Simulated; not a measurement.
# Pt(111) / 1 layer Pd(111) / Pt(111): conductance against the energy step

Wanted: the least effort in the energy step that serves for the transmission of Pt(111) / 1 layer Pd(111) / Pt(111).

Method: plane-wave DFT, PBE, PAW files; ballistic transport by layer matching (Landauer), zero bias.

Most raw output is cut from this account.

**1. The starting structure**

The cell holds 9 atoms: 8 Pt and 1 Pd. Its edges and angles: a = 2.773 Å, b = 2.773 Å, c = 20.323 Å, α = 90.0°, β = 90.0°, γ = 120.0°. It derives from Pt and Pd. Regions: lead, 8 atoms (8 Pt); films, 1 atom (1 Pd). The structure is stacked along c, and the current runs across the ab planes.

**2. Rung 1**

This rung of a ladder sets the energy step to 0.038 eV. Energies from -0.27 to 0.27 eV in steps of 0.038 eV cover the slope of the Fermi function at 300 K, so the program can form a conductance.

Input file input.yaml:

```yaml
crystal:
  lattice:
    - [2.7731313745, 0.0, 0.0]
    - [-1.3865656872, 2.4016022183, 0.0]
    - [0.0, 0.0, 20.3232959619]
  atoms:
    - { symbol: Pt, position: [0.0, 0.0, 0.0557058336] }
    - { symbol: Pt, position: [0.3333333333, 0.6666666667, 0.1671175008] }
    - { symbol: Pt, position: [0.6666666667, 0.3333333333, 0.2785291679] }
    - { symbol: Pt, position: [0.0, 0.0, 0.3899408351] }
    - { symbol: Pd, position: [0.3333333333, 0.6666666667, 0.5] }
    - { symbol: Pt, position: [0.6666666667, 0.3333333333, 0.6100591649] }
    - { symbol: Pt, position: [0.0, 0.0, 0.7214708321] }
    - { symbol: Pt, position: [0.3333333333, 0.6666666667, 0.8328824992] }
    - { symbol: Pt, position: [0.6666666667, 0.3333333333, 0.9442941664] }
kpoints:
  mp_grid: { grid: [13, 13, 2] }
hamiltonian:
  xc: pbe
scf:
  occupations: { method: fermi_dirac, width: 0.1 }
output:
  transmission:
    leads: [[0, 1]]
    kmesh: [20, 20]
    e_range: [-0.27, 0.27]
    de: 0.038
```

Launch:

```
$ dft run input.yaml --threads 4 --pin off --max-ram 8192MiB --backend cpu --events-out ev --progress --plain --runs-dir out
```

It took 17 s on 4 threads of Intel Xeon 6975P-C (Granite Rapids), shared host; peak memory 0.83 GiB; 57 s of CPU time.

This step gave:

| Item | Value |
| --- | --- |
| free energy | -107157.1287 eV |
| energy at zero smearing | -107156.8714 eV |
| Fermi energy | 23.02 eV |
| cell area | 6.660 Å² |
| step of the lead's potential | 1.4 meV |
| ballistic conductance of the lead | 1.99e15 S/m² |
| estimated errors of the lead's conductance | 0, 5.9, 0.9 % (band edges, k-mesh, distance from neutral) |
| lead conductance per cell | 1.709 G₀ |
| conductance of the junction | 1.74e15 S/m² |
| junction conductance per cell | 1.495 G₀ |
| estimated errors of the junction's conductance | 0.8, 0.8, 5.7, 0.9, 1 % (energy step, band edges, k-mesh, leads' steps, distance from neutral) |
| area resistance that the stack adds (contact term taken off, spin by spin) | 0.07104 fΩ m² |

Per spin. Transmission, zone mean against energy, zero at the Fermi level:

| energy (eV) | transmission, zone mean |
| --- | --- |
| -0.270 | 1.78 |
| -0.232 | 1.81 |
| -0.194 | 1.81 |
| -0.156 | 1.85 |
| -0.118 | 1.82 |
| -0.080 | 1.76 |
| -0.042 | 1.56 |
| -0.004 | 1.50 |
| 0.034 | 1.41 |
| 0.072 | 1.33 |
| 0.110 | 1.25 |
| 0.148 | 1.27 |
| 0.186 | 1.11 |
| 0.224 | 1.05 |
| 0.262 | 1.05 |

Per spin. The open channels, zone mean, lead by energy, zero at the Fermi level:

| energy (eV) | open channels, zone mean, lead |
| --- | --- |
| -0.270 | 1.90 |
| -0.232 | 1.93 |
| -0.194 | 2.02 |
| -0.156 | 2.06 |
| -0.118 | 2 |
| -0.080 | 1.96 |
| -0.042 | 1.77 |
| -0.004 | 1.7 |
| 0.034 | 1.60 |
| 0.072 | 1.54 |
| 0.110 | 1.43 |
| 0.148 | 1.45 |
| 0.186 | 1.28 |
| 0.224 | 1.18 |
| 0.262 | 1.21 |

Transmission over k1 and k2. At -0.0040 eV from the Fermi level (the log's summary may quote the solved energy on the other side of it).

Ten even steps from '_' (0.00) to '@' (2.83):
```
--##--++++####++++--##--::----****----::
++--@@****------****@@--++----**--**----
++++********----********++++--**____**--
++++********------********++++**--__--**
--##--********----********--##--********
++##------******--******------##++------
++++--------****----****--------++++----
++++****--------**--**--------****++++::
----**********----****----**********----
++##@@******************************@@##
------**********----****----**********--
++::++++****--------**--**--------****++
++----++++--------****----****--------++
++------++##------******--******------##
--********--##--********----********--##
++**--__--**++++********------********++
++--**____**--++++********----********++
++----**--**----++--@@****------****@@--
--::----****----::--##--++++####++++--##
++--++++++--++++++--++--++++++--++++++--
```
Columns: k1 (b1) from -0.5 to 0.45; rows upwards: k2 (b2) from -0.5 to 0.45.

The lead's potential steps by 1.4 meV from period to period, small in itself. The program estimates the junction's conductance to 5.7 % from the k-mesh, 1 % from the leads' distance from neutral and 0.9 % from their steps.

By hand: 1/G − 1/G_lead = 1/1.740 − 1/1.988 = 0.0720 fΩ m² with G in 10¹⁵ S/m².

**3. Rung 2**

This rung of a ladder sets the energy step to 0.026 eV.

input.yaml: that of step 2 with these lines changed.

```diff
@@ -26,2 +26,2 @@
     e_range: [-0.27, 0.27]
-    de: 0.038
+    de: 0.026
```

Run time: 20 s. Hardware: 4 threads; peak memory 0.82 GiB.

Numbers from this step:

| Quantity | Value |
| --- | --- |
| estimated errors of the junction's conductance | 0, 1, 5.7, 0.9, 1 % (energy step, band edges, k-mesh, leads' steps, distance from neutral) |
| area resistance that the stack adds (contact term taken off, spin by spin) | 0.07198 fΩ m² |

Per spin. The transmission, zone mean by energy, zero at the Fermi level:

| energy (eV) | transmission, zone mean |
| --- | --- |
| -0.270 | 1.78 |
| -0.244 | 1.76 |
| -0.218 | 1.80 |
| -0.192 | 1.82 |
| -0.166 | 1.82 |
| -0.140 | 1.86 |
| -0.114 | 1.84 |
| -0.088 | 1.77 |
| -0.062 | 1.67 |
| -0.036 | 1.54 |
| -0.010 | 1.50 |
| 0.016 | 1.45 |
| 0.042 | 1.40 |
| 0.068 | 1.33 |
| 0.094 | 1.31 |
| 0.120 | 1.27 |
| 0.146 | 1.27 |
| 0.172 | 1.12 |
| 0.198 | 1.12 |
| 0.224 | 1.05 |
| 0.250 | 1.00 |

The conductance of the junction is 1.7e15 S/m², 0.0057 % under the 1.7e15 S/m² of the last finished run, within the error estimates, leads' steps apart, of 5.7 and 5.7 %.

**4. Rung 3**

This rung of a ladder sets the energy step to 0.013 eV.

input.yaml: that of step 3 with these lines changed.

```diff
@@ -26,2 +26,2 @@
     e_range: [-0.27, 0.27]
-    de: 0.026
+    de: 0.013
```

Elapsed: 25 s, on 4 threads; peak memory 0.81 GiB.

This step gave:

```
estimated errors of the junction's conductance                             : 0, 0, 5.7, 1, 1 % (energy step, band edges, k-mesh, leads' steps, distance from neutral)
area resistance that the stack adds (contact term taken off, spin by spin) : 0.07197 fΩ m²
```

The conductance of the junction is 1.7e15 S/m², 0 % under the 1.7e15 S/m² of the last finished run, within the error estimates, leads' steps apart, of 5.7 and 5.7 %.

**5. Rung 4**

This rung of a ladder sets the energy step to 0.0065 eV.

input.yaml: that of step 4 with these lines changed.

```diff
@@ -26,2 +26,2 @@
     e_range: [-0.27, 0.27]
-    de: 0.013
+    de: 0.0065
```

Run time: 40 s. Hardware: 4 threads; peak memory 0.83 GiB.

Numbers from this step:

| Property | Result |
| --- | --- |
| area resistance that the stack adds (contact term taken off, spin by spin) | 0.07200 fΩ m² |

The conductance of the junction is 1.7e15 S/m², 0.0057 % under the 1.7e15 S/m² of the last finished run, within the error estimates, leads' steps apart, of 5.7 and 5.7 %.

**6. Cost and result by level**

Times are for 4 threads of Intel Xeon 6975P-C (Granite Rapids), shared host. Results by setting:

| no. | rung (eV) | conductance of the junction (S/m²) | area resistance that the stack adds (contact term taken off, spin by spin) (fΩ m²) | time | memory (GiB) |
| --- | --- | --- | --- | --- | --- |
| 1 | 0.0065 | 1.74e15 | 0.07200 | 40 s | 0.83 |
| 2 | 0.013 | 1.74e15 | 0.07197 | 25 s | 0.81 |
| 3 | 0.026 | 1.74e15 | 0.07198 | 20 s | 0.82 |
| 4 | 0.038 | 1.74e15 | 0.07104 | 17 s | 0.83 |

The runs together. Table of transmission, zone mean by energy, zero at the Fermi level:

| energy (eV) | 0.0065 | 0.013 | 0.026 | 0.038 |
| --- | --- | --- | --- | --- |
| -0.25050 | 1.78 | 1.77 | 1.76 | 1.79 |
| -0.22450 | 1.81 | 1.80 | 1.79 | 1.81 |
| -0.19850 | 1.80 | 1.81 | 1.81 | 1.81 |
| -0.17250 | 1.78 | 1.80 | 1.82 | 1.83 |
| -0.15300 | 1.84 | 1.84 | 1.84 | 1.85 |
| -0.14000 | 1.86 | 1.86 | 1.86 | 1.84 |
| -0.12700 | 1.85 | 1.85 | 1.85 | 1.83 |
| -0.10100 | 1.84 | 1.84 | 1.81 | 1.80 |
| -0.07500 | 1.74 | 1.74 | 1.72 | 1.73 |
| -0.04900 | 1.58 | 1.58 | 1.61 | 1.60 |
| -0.02300 | 1.57 | 1.57 | 1.52 | 1.53 |
| 0.00300 | 1.50 | 1.50 | 1.48 | 1.49 |
| 0.02250 | 1.42 | 1.43 | 1.44 | 1.44 |
| 0.04850 | 1.37 | 1.37 | 1.38 | 1.38 |
| 0.07450 | 1.33 | 1.32 | 1.33 | 1.32 |
| 0.10050 | 1.30 | 1.28 | 1.30 | 1.27 |
| 0.12650 | 1.27 | 1.27 | 1.27 | 1.26 |
| 0.15250 | 1.25 | 1.25 | 1.23 | 1.25 |
| 0.17200 | 1.12 | 1.12 | 1.12 | 1.17 |
| 0.19800 | 1.12 | 1.12 | 1.12 | 1.10 |
| 0.22400 | 1.05 | 1.05 | 1.05 | 1.05 |
| 0.25000 | 1.00 | 1.00 | 1.00 | 1.05 |

**7. What came out**

| Property | Result |
| --- | --- |
| conductance, energy step 0.038 | 1.740×10¹⁵ S/m² |
| conductance, energy step 0.026 | 1.740×10¹⁵ S/m² |
| conductance, energy step 0.013 | 1.740×10¹⁵ S/m² |
| conductance, energy step 0.0065 | 1.739×10¹⁵ S/m² |

**Reading.** Over the ladder the conductance spans 0.011 %. Distance from the last rung (0.0065, 40 s): 0.038: 0.011 % in 17 s; 0.026: 0.0057 % in 20 s; 0.013: 0.0057 % in 25 s. From 0.038 on, every rung lies within 2 % of the last, at 42 % of its time. The area resistance, a difference of two terms and so more sensitive, spans 0.0710 to 0.0720 fΩ m² over the rungs at advised settings. The last rung is a reference, not a proven limit, and errors from the settings that all rungs share don't show in this ladder. Spin-orbit coupling is left out, which matters for Pt. Pd(111) is stretched by 0.82 % in plane to fit Pt(111).

[Logs are printed without paths, hosts, clocks, repeated set-up lines and the standing remarks that a program may print on its own settings, such as how far it seeks lower states.]

[Hosts, paths, dates, database ids (printed as entryN), source tags and the programs' standing remarks are cut or masked in the printed files.]
